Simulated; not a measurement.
## hBN bilayer, AA': dipole of the cell against applied field, fitted and tested on a withheld row

System: hBN bilayer, AA', 2 N and 2 B in the cell. Cell as run: a = 2.508, b = 2.508, c = 21.348 Å, angles 90.0, 90.0, 120.0°, 4 atoms. From the study “hBN bilayer (AA') in a perpendicular field”.

Method: plane-wave DFT, PBE-D3(BJ), built-in PAW; response to a field along the normal, atoms held. The program's warnings: xc potential rough in thin density. Semilocal functionals give gaps that are too small, and excitons are not included.

Computed values, one withheld:

```csv
applied field (V/Å),dipole of the cell (e·Å)
-0.4,-0.0501
-0.3,-0.0376
-0.2,-0.0251
-0.1,-0.0125
-0.05,-0.0063
0,0.0000
0.05,?
0.1,0.0125
0.2,0.0251
0.3,0.0376
0.4,0.0501
```

**Question.** What dipole of the cell should the row at applied field = 0.05 V/Å hold? Fit a suitable law to the other rows.

**Law.** In a weak field the induced dipole is proportional to the field, so the points should lie on a straight line whose intercept is the permanent dipole. In symbols, p = c0 + c1 F, with dipole of the cell in e·Å.

**Fit.** Least squares on 10 rows: the means are -0.005 for F and -6.3000e-4 for the value; the sums about the means are Sxx = 0.60225 and Sxy = 0.0754635. So c1 = Sxy/Sxx = 0.125303 and c0 = -6.3000e-4 − c1 × (-0.005) = -3.4869e-6.

```csv
applied field (V/Å),computed,fit,computed − fit
-0.4,-0.0501,-0.05012,0.00002
-0.3,-0.0376,-0.03759,-0.00001
-0.2,-0.0251,-0.02506,-0.00004
-0.1,-0.0125,-0.01253,0.00003
-0.05,-0.0063,-0.00627,-0.00003
0,0.0000,0.00000,0.00000
0.1,0.0125,0.01253,-0.00003
0.2,0.0251,0.02506,0.00004
0.3,0.0376,0.03759,0.00001
0.4,0.0501,0.05012,-0.00002
```

The slope, 0.125 e Å²/V, is the response of the cell; times 14.40 eV Å it is a polarisability volume α of 1.8 Å³. Over the cell's area of 5.447 Å², 4πα/A = 4.16 Å, which in a slab model is d (1 − 1/ε).

**Prediction.** At applied field = 0.05 V/Å the law predicts 0.00626 e·Å. The computed value is 0.0063 e·Å, within one unit of its last digit of the prediction. The row lies between fitted rows, so this is an interpolation. The miss is of the size of the rounding of the printed values.

Measured cost of this study's runs, whether or not they are used above (PBE-D3(BJ), BN, 4 atoms, k-mesh 24×24×1, cutoff 420 eV), all on 2 threads of Arm Neoverse N1, shared host:

| run | runs | wall time |
| --- | --- | --- |
| SCF, bands and DOS | 1 | 16 s |
| SCF and bands | 10 | 17 to 18 s each |

[Logs are printed without paths, hosts, clocks, repeated set-up lines and the standing remarks that a program may print on its own settings, such as how far it seeks lower states.]

[Hosts, paths, dates, database ids (printed as entryN), source tags and the programs' standing remarks are cut or masked in the printed files.]

[Maps of the electrostatic potential energy from the program leave out the sawtooth potential of an applied field or a dipole correction, so their vacuum need not be flat; planar profiles and work functions include it.]
